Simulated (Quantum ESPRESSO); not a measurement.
# CsH (invented, zincblende type): band edges, effective masses and transport, part 4 of 5

How do electrons and holes move in CsH (invented, zincblende type)? Find the band edges, their curvature and the transport coefficients against doping.

Quantum ESPRESSO 7.5; DFT PBE, scalar-relativistic, plane waves, GBRV ultrasoft pseudopotentials.

So far, gap on the ground-state mesh (eV): step 2 (a first look on a coarse mesh) 2.78; step 3 (relaxing cell and atoms, occupations fixed, SCF threshold …) 2.88. The relaxed cell has a = 6.995 Å (conventional setting).

## 6. Bands along a path

The levels are followed along a path through the zone.

A path through the symmetry points, for the eye.

Contents of bands.in:

```
&control
  verbosity = 'high'
   calculation = 'bands'
   prefix = 'x'
   outdir = './tmp'
   pseudo_dir = './pseudo'
/
&system
  nbnd = 13
   ibrav = 0
   nat = 2
   ntyp = 2
   ecutwfc = 40.0
   ecutrho = 240.0
   occupations = 'fixed'
/
&electrons
  diago_full_acc = .true.
  diago_thr_init = 1.0d-9
   conv_thr = 1.0d-12
   mixing_beta = 0.7
   electron_maxstep = 100
/
ATOMIC_SPECIES
 Cs    132.9055  Cs.upf
 H       1.0080  H.upf
CELL_PARAMETERS angstrom
     0.000000000    3.497397160    3.497397160
     3.497397160    0.000000000    3.497397160
     3.497397160    3.497397160    0.000000000
ATOMIC_POSITIONS crystal
 Cs     0.000000000   0.000000000   0.000000000
 H      0.250000000   0.250000000   0.250000000
K_POINTS crystal
 50
   0.000000000  0.000000000  0.000000000 1
  -0.062500000 -0.062500000  0.000000000 1
  -0.125000000 -0.125000000  0.000000000 1
  -0.187500000 -0.187500000  0.000000000 1
  -0.250000000 -0.250000000  0.000000000 1
  -0.312500000 -0.312500000  0.000000000 1
  -0.375000000 -0.375000000  0.000000000 1
  -0.437500000 -0.437500000  0.000000000 1
      [... 42 more points cut here ...]
```

The run is started by

```bash
$ OMP_NUM_THREADS=1 mpirun -n 4 pw.x -nk 4 -in bands.in > bands.out
```

The program printed:

```text
[banner, memory and clock lines left out]
Program PWSCF v.7.5

     Atomic positions and unit cell read from directory:
     ./tmp/x.save/

     Message from routine setup:
     using ibrav=0 with symmetry is DISCOURAGED, use correct ibrav instead

     G-vector sticks info

     bravais-lattice index     =            0
     lattice parameter (alat)  =       9.3467  a.u.
     unit-cell volume          =     577.3796 (a.u.)^3
     number of atoms/cell      =            2
     number of atomic types    =            2
     number of electrons       =        10.00
     number of Kohn-Sham states=           13
     kinetic-energy cutoff     =      40.0000  Ry
     charge density cutoff     =     240.0000  Ry
     Exchange-correlation=  SLA  PW   PBX  PBC
                           (   1   4   3   4   0   0   0)

     celldm(1)=   9.346711  celldm(2)=   0.000000  celldm(3)=   0.000000
     celldm(4)=   0.000000  celldm(5)=   0.000000  celldm(6)=   0.000000

     crystal axes: (cart. coord. in units of alat)
               a(1) = (   0.000000   0.707107   0.707107 )
               a(2) = (   0.707107   0.000000   0.707107 )
               a(3) = (   0.707107   0.707107   0.000000 )

     reciprocal axes: (cart. coord. in units 2 pi/alat)
               b(1) = ( -0.707107  0.707107  0.707107 )
               b(2) = (  0.707107 -0.707107  0.707107 )
               b(3) = (  0.707107  0.707107 -0.707107 )

     PseudoPot. # 1 for Cs read from file:
     ./pseudo/Cs.upf
     Pseudo is Ultrasoft + core correction, Zval =  9.0
     Using radial grid of  905 points,  6 beta functions with:
                l(1) =   0
                l(2) =   0
                l(3) =   1
                l(4) =   1
                l(5) =   2
                l(6) =   2
     Q(r) pseudized with  6 coefficients,  rinner =    1.500   1.500   1.500
                                                       1.500   1.500

     PseudoPot. # 2 for H  read from file:
     ./pseudo/H.upf
     Pseudo is Ultrasoft, Zval =  1.0
     Using radial grid of  615 points,  2 beta functions with:
                l(1) =   0
                l(2) =   0
     Q(r) pseudized with  8 coefficients,  rinner =    0.700

     atomic species   valence    mass     pseudopotential
     Cs                9.00   132.90550     Cs( 1.00)
     H                 1.00     1.00800     H ( 1.00)

     24 Sym. Ops. (no inversion) found

   Cartesian axes

     site n.     atom                  positions (alat units)
         1        Cs     tau(   1) = (   0.0000000   0.0000000   0.0000000  )
         2        H      tau(   2) = (   0.3535534   0.3535534   0.3535534  )

   Crystallographic axes

     site n.     atom                  positions (cryst. coord.)
         1        Cs     tau(   1) = (  0.0000000  0.0000000  0.0000000  )
         2        H      tau(   2) = (  0.2500000  0.2500000  0.2500000  )

     number of k points=    50
                       cart. coord. in units 2pi/alat
        k(    1) = (   0.0000000   0.0000000   0.0000000), wk =   0.0400000
        k(    2) = (   0.0000000   0.0000000  -0.0883883), wk =   0.0400000
        k(    3) = (   0.0000000   0.0000000  -0.1767767), wk =   0.0400000
        k(    4) = (  -0.0000000   0.0000000  -0.2651650), wk =   0.0400000
        k(    5) = (   0.0000000   0.0000000  -0.3535534), wk =   0.0400000
        k(    6) = (   0.0000000  -0.0000000  -0.4419417), wk =   0.0400000
        [...]

                       cryst. coord.
        k(    1) = (   0.0000000   0.0000000   0.0000000), wk =   0.0400000
        k(    2) = (  -0.0625000  -0.0625000   0.0000000), wk =   0.0400000
        k(    3) = (  -0.1250000  -0.1250000   0.0000000), wk =   0.0400000
        k(    4) = (  -0.1875000  -0.1875000   0.0000000), wk =   0.0400000
        k(    5) = (  -0.2500000  -0.2500000   0.0000000), wk =   0.0400000
        k(    6) = (  -0.3125000  -0.3125000   0.0000000), wk =   0.0400000
        [...]

     Dense  grid:    36085 G-vectors     FFT dimensions: (  48,  48,  48)

     Smooth grid:    19795 G-vectors     FFT dimensions: (  40,  40,  40)

     Dynamical RAM for                 wfc:       0.49 MB

     Dynamical RAM for     wfc (w. buffer):       0.49 MB

     Dynamical RAM for           str. fact:       1.10 MB

     Dynamical RAM for           local pot:       0.00 MB

     Dynamical RAM for          nlocal pot:       0.75 MB

     Dynamical RAM for                qrad:       2.49 MB

     Dynamical RAM for          rho,v,vnew:       4.18 MB

     Dynamical RAM for           G-vectors:       2.22 MB

     Dynamical RAM for          h,s,v(r/c):       0.03 MB

     Dynamical RAM for          <psi|beta>:       0.00 MB

     Dynamical RAM for                 psi:       0.98 MB

     Dynamical RAM for                hpsi:       0.98 MB

     Dynamical RAM for                spsi:       0.98 MB

     Dynamical RAM for      wfcinit/wfcrot:       0.98 MB

     Dynamical RAM for           addusdens:      26.15 MB

     The potential is recalculated from file :
     ./tmp/x.save/charge-density

     Starting wfcs are   14 randomized atomic wfcs

     Band Structure Calculation
     Davidson diagonalization with overlap

     Computing kpt #:     1  of    13 on this pool

     Computing kpt #:     2  of    13 on this pool

     Computing kpt #:     3  of    13 on this pool

     Computing kpt #:     4  of    13 on this pool

     Computing kpt #:     5  of    13 on this pool

     Computing kpt #:     6  of    13 on this pool

     Computing kpt #:     7  of    13 on this pool

     Computing kpt #:     8  of    13 on this pool

     Computing kpt #:     9  of    13 on this pool

     Computing kpt #:    10  of    13 on this pool

     Computing kpt #:    11  of    13 on this pool

     Computing kpt #:    12  of    13 on this pool

     Computing kpt #:    13  of    13 on this pool

     ethr =  1.00E-09,  avg # of iterations = 53.3

     End of band structure calculation

          k = 0.0000 0.0000 0.0000 (  2445 PWs)   bands (ev):

   -19.7003  -6.3744  -6.3744  -6.3744   0.3698   5.5807   6.5067   6.5067
     6.5067   8.0580   8.0580  11.0972  11.0972

          k = 0.0000 0.0000-0.0884 (  2465 PWs)   bands (ev):

   -19.6990  -6.3911  -6.3794  -6.3794   0.4186   5.3594   6.5475   6.5475
     6.7982   7.8846   8.0886  11.0034  11.1700

          k = 0.0000 0.0000-0.1768 (  2481 PWs)   bands (ev):

   -19.6954  -6.4375  -6.3935  -6.3935   0.5549   5.0064   6.6702   6.6702
     7.2544   7.5626   8.1787  11.0230  11.3780

          k =-0.0000 0.0000-0.2652 (  2489 PWs)   bands (ev):

   -19.6899  -6.5041  -6.4144  -6.4144   0.7507   4.7106   6.8577   6.8757
     6.8757   8.0935   8.3231  11.2711  11.6696

     [... levels at further points cut ...]
          k = 0.0000 0.0000-0.7071 (  2466 PWs)   bands (ev):

   -19.6666  -6.7556  -6.5021  -6.5021   1.3902   4.3019   5.7610   8.9433
     8.9433   9.1541   9.4325   9.4325   9.8859

     XML data file, pseudopotentials, collected wavefunctions
```

Wall time 10 s (4 MPI ranks of Arm Neoverse V1, shared host); peak memory 0.08 GiB.

The electronic bands at the labelled points (eV, zero at the Fermi or highest occupied level of the dense run; v1 is the highest filled band, c1 the lowest empty one):

| point | v1 | c1 | c2 | c3 | c4 |
| --- | --- | --- | --- | --- | --- |
| Γ | -1.06 | 4.15 | 5.08 | 5.08 | 5.08 |
| halfway | -0.46 | 3.08 | 4.95 | 5.74 | 5.74 |
| X | -0.04 | 2.87 | 4.33 | 7.51 | 7.51 |
| halfway | -0.03 | 3.01 | 4.31 | 6.81 | 6.96 |
| U | -0.03 | 3.36 | 4.21 | 6.19 | 6.43 |
| jump to K | -0.03 | 3.36 | 4.21 | 6.19 | 6.43 |
| halfway | -0.45 | 3.30 | 4.82 | 5.61 | 5.84 |
| Γ | -1.06 | 4.15 | 5.08 | 5.08 | 5.08 |
| halfway | -0.61 | 3.36 | 5.25 | 5.25 | 6.41 |
| L | -0.29 | 3.63 | 5.02 | 5.02 | 6.29 |
| halfway | -0.13 | 3.72 | 4.12 | 5.46 | 6.79 |
| W | 0.00 | 3.54 | 4.26 | 5.13 | 7.77 |
| halfway | -0.02 | 3.13 | 4.30 | 6.04 | 7.63 |
| X | -0.04 | 2.87 | 4.33 | 7.51 | 7.51 |

The electronic bands as a text plot (rows in eV, shown from -1.1 to 6.4 only):

```
    6.2 |  ++   ++       ++   ++   ++      +    ++
    5.9 |  ++              +    +++++                        +
    5.6 |     ++            +++++        ++            +
    5.3 | ++++                   +++++  +++++++      ++ ++ ++
    5.0 |++   ++                 ++  ++++      ++++++     +
    4.7 |       ++              +                   +
    4.4 |         ++++++++    ++                     +    +++++++
    4.1 |++               ++++       ++++             ++++
    3.8 |                  +++           ++      ++++++++
    3.4 |  ++             +   +++++++      ++++++        ++++
    3.1 |    +++       +++                                   ++
    2.8 |       +++++++                                        ++
    2.5 |
    2.2 |
    1.9 |
    1.6 |
    1.3 |
    1.0 |
    0.7 |
    0.3 |
    0.0 |          *********                           **********
   -0.3 |       ***         ****               ********
   -0.6 |    ***                ***         ***
   -0.9 |****                      *********
         Γ           X  U|K            Γ         L        W     X
```

On this path the gap is indirect, 2.87 eV, with the valence top at W and the conduction bottom at X. The least direct gap is 2.91 eV.

## 7. Curvature at the band edges

The curvature is taken from levels at small steps around each extremum, in 13 directions and at two step lengths.

bands.in: that of step 6 with these lines changed.

```diff
@@ -34,11 +34,11 @@
 K_POINTS crystal
- 50
-   0.000000000  0.000000000  0.000000000 1
-  -0.062500000 -0.062500000  0.000000000 1
-  -0.125000000 -0.125000000  0.000000000 1
-  -0.187500000 -0.187500000  0.000000000 1
-  -0.250000000 -0.250000000  0.000000000 1
-  -0.312500000 -0.312500000  0.000000000 1
-  -0.375000000 -0.375000000  0.000000000 1
-  -0.437500000 -0.437500000  0.000000000 1
-      [... 42 more points cut here ...]
+ 106
+   0.000000000 -0.500000000 -0.500000000 1
+   0.000000000 -0.477734878 -0.477734878 1
+   0.022265122 -0.500000000 -0.477734878 1
+   0.022265122 -0.477734878 -0.500000000 1
+   0.015743819 -0.484256181 -0.468512363 1
+  -0.015743819 -0.484256181 -0.500000000 1
+   0.015743819 -0.468512363 -0.484256181 1
+  -0.015743819 -0.500000000 -0.484256181 1
+      [... 98 more points cut here ...]
```

The program printed:

```text
[banner, memory and clock lines left out]
Program PWSCF v.7.5

     Atomic positions and unit cell read from directory:
     ./tmp/x.save/

     Message from routine setup:
     using ibrav=0 with symmetry is DISCOURAGED, use correct ibrav instead

     G-vector sticks info

     bravais-lattice index     =            0
     lattice parameter (alat)  =       9.3467  a.u.
     unit-cell volume          =     577.3796 (a.u.)^3
     number of atoms/cell      =            2
     number of atomic types    =            2
     number of electrons       =        10.00
     number of Kohn-Sham states=           13
     kinetic-energy cutoff     =      40.0000  Ry
     charge density cutoff     =     240.0000  Ry
     Exchange-correlation=  SLA  PW   PBX  PBC
                           (   1   4   3   4   0   0   0)

     celldm(1)=   9.346711  celldm(2)=   0.000000  celldm(3)=   0.000000
     celldm(4)=   0.000000  celldm(5)=   0.000000  celldm(6)=   0.000000

     crystal axes: (cart. coord. in units of alat)
               a(1) = (   0.000000   0.707107   0.707107 )
               a(2) = (   0.707107   0.000000   0.707107 )
               a(3) = (   0.707107   0.707107   0.000000 )

     reciprocal axes: (cart. coord. in units 2 pi/alat)
               b(1) = ( -0.707107  0.707107  0.707107 )
               b(2) = (  0.707107 -0.707107  0.707107 )
               b(3) = (  0.707107  0.707107 -0.707107 )

     PseudoPot. # 1 for Cs read from file:
     ./pseudo/Cs.upf
     Pseudo is Ultrasoft + core correction, Zval =  9.0
     Using radial grid of  905 points,  6 beta functions with:
                l(1) =   0
                l(2) =   0
                l(3) =   1
                l(4) =   1
                l(5) =   2
                l(6) =   2
     Q(r) pseudized with  6 coefficients,  rinner =    1.500   1.500   1.500
                                                       1.500   1.500

     PseudoPot. # 2 for H  read from file:
     ./pseudo/H.upf
     Pseudo is Ultrasoft, Zval =  1.0
     Using radial grid of  615 points,  2 beta functions with:
                l(1) =   0
                l(2) =   0
     Q(r) pseudized with  8 coefficients,  rinner =    0.700

     atomic species   valence    mass     pseudopotential
     Cs                9.00   132.90550     Cs( 1.00)
     H                 1.00     1.00800     H ( 1.00)

     24 Sym. Ops. (no inversion) found

   Cartesian axes

     site n.     atom                  positions (alat units)
         1        Cs     tau(   1) = (   0.0000000   0.0000000   0.0000000  )
         2        H      tau(   2) = (   0.3535534   0.3535534   0.3535534  )

   Crystallographic axes

     site n.     atom                  positions (cryst. coord.)
         1        Cs     tau(   1) = (  0.0000000  0.0000000  0.0000000  )
         2        H      tau(   2) = (  0.2500000  0.2500000  0.2500000  )

     number of k points=   106
                       cart. coord. in units 2pi/alat
        k(    1) = (  -0.7071068   0.0000000   0.0000000), wk =   0.0188679
        k(    2) = (  -0.6756191   0.0000000  -0.0000000), wk =   0.0188679
        k(    3) = (  -0.7071068   0.0314876  -0.0000000), wk =   0.0188679
        k(    4) = (  -0.7071068   0.0000000   0.0314876), wk =   0.0188679
        k(    5) = (  -0.6848417   0.0222651   0.0000000), wk =   0.0188679
        k(    6) = (  -0.6848417  -0.0222651   0.0000000), wk =   0.0188679
        [...]

                       cryst. coord.
        k(    1) = (   0.0000000  -0.5000000  -0.5000000), wk =   0.0188679
        k(    2) = (  -0.0000000  -0.4777349  -0.4777349), wk =   0.0188679
        k(    3) = (   0.0222651  -0.5000000  -0.4777349), wk =   0.0188679
        k(    4) = (   0.0222651  -0.4777349  -0.5000000), wk =   0.0188679
        k(    5) = (   0.0157438  -0.4842562  -0.4685124), wk =   0.0188679
        k(    6) = (  -0.0157438  -0.4842562  -0.5000000), wk =   0.0188679
        [...]

     Dense  grid:    36085 G-vectors     FFT dimensions: (  48,  48,  48)

     Smooth grid:    19795 G-vectors     FFT dimensions: (  40,  40,  40)

     Dynamical RAM for                 wfc:       0.49 MB

     Dynamical RAM for     wfc (w. buffer):       0.49 MB

     Dynamical RAM for           str. fact:       1.10 MB

     Dynamical RAM for           local pot:       0.00 MB

     Dynamical RAM for          nlocal pot:       0.75 MB

     Dynamical RAM for                qrad:       2.49 MB

     Dynamical RAM for          rho,v,vnew:       4.18 MB

     Dynamical RAM for           G-vectors:       2.22 MB

     Dynamical RAM for          h,s,v(r/c):       0.03 MB

     Dynamical RAM for          <psi|beta>:       0.00 MB

     Dynamical RAM for                 psi:       0.98 MB

     Dynamical RAM for                hpsi:       0.98 MB

     Dynamical RAM for                spsi:       0.98 MB

     Dynamical RAM for      wfcinit/wfcrot:       0.98 MB

     Dynamical RAM for           addusdens:      26.15 MB

     The potential is recalculated from file :
     ./tmp/x.save/charge-density

     Starting wfcs are   14 randomized atomic wfcs

     Band Structure Calculation
     Davidson diagonalization with overlap

     Computing kpt #:     1  of    27 on this pool

     Computing kpt #:     2  of    27 on this pool

     Computing kpt #:     3  of    27 on this pool

     Computing kpt #:     4  of    27 on this pool

     Computing kpt #:     5  of    27 on this pool

     Computing kpt #:     6  of    27 on this pool

     Computing kpt #:     7  of    27 on this pool

     Computing kpt #:     8  of    27 on this pool

     Computing kpt #:     9  of    27 on this pool

     Computing kpt #:    10  of    27 on this pool

     Computing kpt #:    11  of    27 on this pool

     Computing kpt #:    12  of    27 on this pool

     Computing kpt #:    13  of    27 on this pool

     Computing kpt #:    14  of    27 on this pool

     Computing kpt #:    15  of    27 on this pool

     Computing kpt #:    16  of    27 on this pool

[...]
Computing kpt #:    20  of    27 on this pool

     Computing kpt #:    21  of    27 on this pool

     Computing kpt #:    22  of    27 on this pool

     Computing kpt #:    23  of    27 on this pool

     Computing kpt #:    24  of    27 on this pool

     Computing kpt #:    25  of    27 on this pool

     Computing kpt #:    26  of    27 on this pool

     Computing kpt #:    27  of    27 on this pool

     ethr =  1.00E-09,  avg # of iterations = 53.5

     End of band structure calculation

          k =-0.7071 0.0000 0.0000 (  2466 PWs)   bands (ev):

   -19.6666  -6.7556  -6.5021  -6.5021   1.3902   4.3019   5.7610   8.9433
     8.9433   9.1541   9.4325   9.4325   9.8859

          k =-0.6756 0.0000-0.0000 (  2466 PWs)   bands (ev):

   -19.6668  -6.7540  -6.5015  -6.5015   1.3872   4.3038   5.7600   8.8523
     8.8523   9.1461   9.5328   9.5328   9.9009

          k =-0.7071 0.0315-0.0000 (  2460 PWs)   bands (ev):

   -19.6666  -6.7545  -6.5034  -6.5022   1.3909   4.3107   5.7595   8.7716
     8.9474   9.2504   9.4318   9.4378   9.9609

          k =-0.7071 0.0000 0.0315 (  2460 PWs)   bands (ev):

   -19.6666  -6.7545  -6.5034  -6.5022   1.3909   4.3107   5.7595   8.7716
     8.9474   9.2504   9.4318   9.4378   9.9609

     [... levels at further points cut ...]
          k =-0.6707 0.3172-0.0364 (  2471 PWs)   bands (ev):

   -19.6668  -6.6660  -6.5989  -6.5025   1.4215   4.9555   5.6519   6.6661
     8.8855   9.3049   9.4584   9.8409  11.1624

     XML data file, pseudopotentials, collected wavefunctions
```

Wall time 23 s (4 MPI ranks); peak memory 0.08 GiB; 92 s of CPU time.

This step gave:

| Item | Value |
| --- | --- |
| gap | 2.874 eV |
| least direct gap at the extrema | 2.912 eV |

Principal masses from central differences at 0.008 and 0.03 1/Å; none where several bands meet, where no mass tensor could be fitted or where the gap at the point is too small for a parabola; 0.04 and 0.08 1/Å away from Γ, extrapolated to zero step, since the plane-wave count jumps with k. Band extrema:

| band | point | k1 | k2 | k3 | valleys in the zone | degeneracy | E - E_VBM (eV) | direct gap there (eV) | m1 (m_e) | m2 (m_e) | m3 (m_e) | DOS mass of one valley (m_e) | conductivity mass (m_e) | non-parabolicity (1/eV) |
| --- | --- | --- | --- | --- | --- | --- | --- | --- | --- | --- | --- | --- | --- | --- |
| conduction | X | 0 | -0.5 | 0.5 | 3 | 1 | 2.874 | 2.912 | 0.694 | 0.694 | 3.14 | 1.15 | 0.937 | - |
| valence | W | 0.25 | -0.5 | -0.25 | 6 | 1 | 0 | 3.54 | 2.88 | 2.88 | 8.14 | 4.07 | 3.67 | - |

Cartesian directions of the cell. Directional masses, by row:

| band | point | branch from the edge | offset from the edge (eV) | m along 100 (m_e) | m along 010 (m_e) | m along 001 (m_e) | m along 110 (m_e) | m along 101 (m_e) | m along 011 (m_e) | m along 111 (m_e) |
| --- | --- | --- | --- | --- | --- | --- | --- | --- | --- | --- |
| conduction | X | 1 | 0 | 3.14 | 0.694 | 0.694 | 1.14 | 1.14 | 0.694 | 0.937 |
| valence | W | 1 | 0 | 2.88 | 8.14 | 2.88 | 4.26 | 2.88 | 4.26 | 3.67 |

The band alignment (eV, zero at the valence-band maximum):

|  | energy (eV) |
| --- | --- |
| conduction X | 2.87 |
| valence W | 0.00 |

The refined gap is 2.874 eV, 10 meV under the value on the ground-state mesh, which misses an extremum. Spin–orbit coupling is left out, and with these heavy atoms it can move the edges and change the masses.

(Part 4 of 5 ends here.)

[Launcher and loader lines and one remark on files are left out of these logs.]

[Logs are printed without paths, hosts, clocks, repeated set-up lines and the standing remarks that a program may print on its own settings, such as how far it seeks lower states.]

[Hosts, paths, dates, database ids (printed as entryN), source tags and the programs' standing remarks are cut or masked in the printed files.]
